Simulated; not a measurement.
Entries from a set of simulations; values are calculated unless marked as measured.

### How cost and error scale: Ca(311) slab under a Mg skin with O (101 atoms) repeated

The cell holds 101 atoms: 54 Ca, 18 Mg and 29 O. Cell: a = 23.708 Å, b = 20.532 Å, c = 22.118 Å, α = 90.0°, β = 90.0°, γ = 106.8°. It derives from Ca (fcc) and Mg. fcc Ca (a = 5.588 A), (311) slab of 4 repeat layers, 6 x 3 surface cells, 16 A of vacuum; top layer Mg; atoms within 2.02 A of the bottom held; 29 O on hollow sites; displaced by a Gaussian of 0.03 A. Regions: slab, 72 atoms (54 Ca and 18 Mg); O adsorbates, 29 atoms (29 O). Vacuum lies along c.

| Property | Result |
| --- | --- |
| method | Kohn-Sham DFT, r2SCAN+D3(BJ), PAW (set soft_2), plane waves (and 1 further level or step) |
| program | unnamed code |
| settings of one run | cutoff 500 eV, 2×2×1 k-mesh, Fermi-Dirac occupations, smearing width 0.1 eV, threads 5, outputs asked (dos, eigenvalues, forces, populations), repeats 1×1×1, PAW set soft 2 |
| cost | 6 runs, 11 min in all on 1 × NVIDIA H100 80GB HBM3 with 5 threads of AMD EPYC 7R13 (Zen 3), shared host (the runs of this entry) |
| notes | The program’s warnings: device shed and dispersion damping borrowed. Each time is a single run, so ratios and crossover are rough. The bases also began from different starting densities. 140 levels are partly filled, by over 2 % (on the run’s k-points): at this level the cell shows no clear gap. Levels of broken or missing bonds inside a gap of the host would look the same. The geometry was built by rule, was displaced at random and isn’t relaxed at this level: its force components are 1.1 eV/Å r.m.s. Beside vacuum, support functions can miss their usual error bounds without a warning. |
| free energy per atom | -1480.0792 eV/atom |
| r.m.s. force component | 1.118 eV/Å |
| wall time of the 6 DFT runs | 11 min |

Repeating the cell at Γ samples more k-points: in plane waves the energy difference from the dense mesh goes from 1.03 meV/atom at 101 atoms to -1.81 at 202, and the force difference from 6.5 to 5.3 meV/Å. With plane waves, the time grows as the 1.8 power of the atom count between the two largest sizes, 101 and 202 atoms.

[Hosts, paths, dates, database ids (printed as entryN), source tags and the programs' standing remarks are cut or masked in the printed files.]
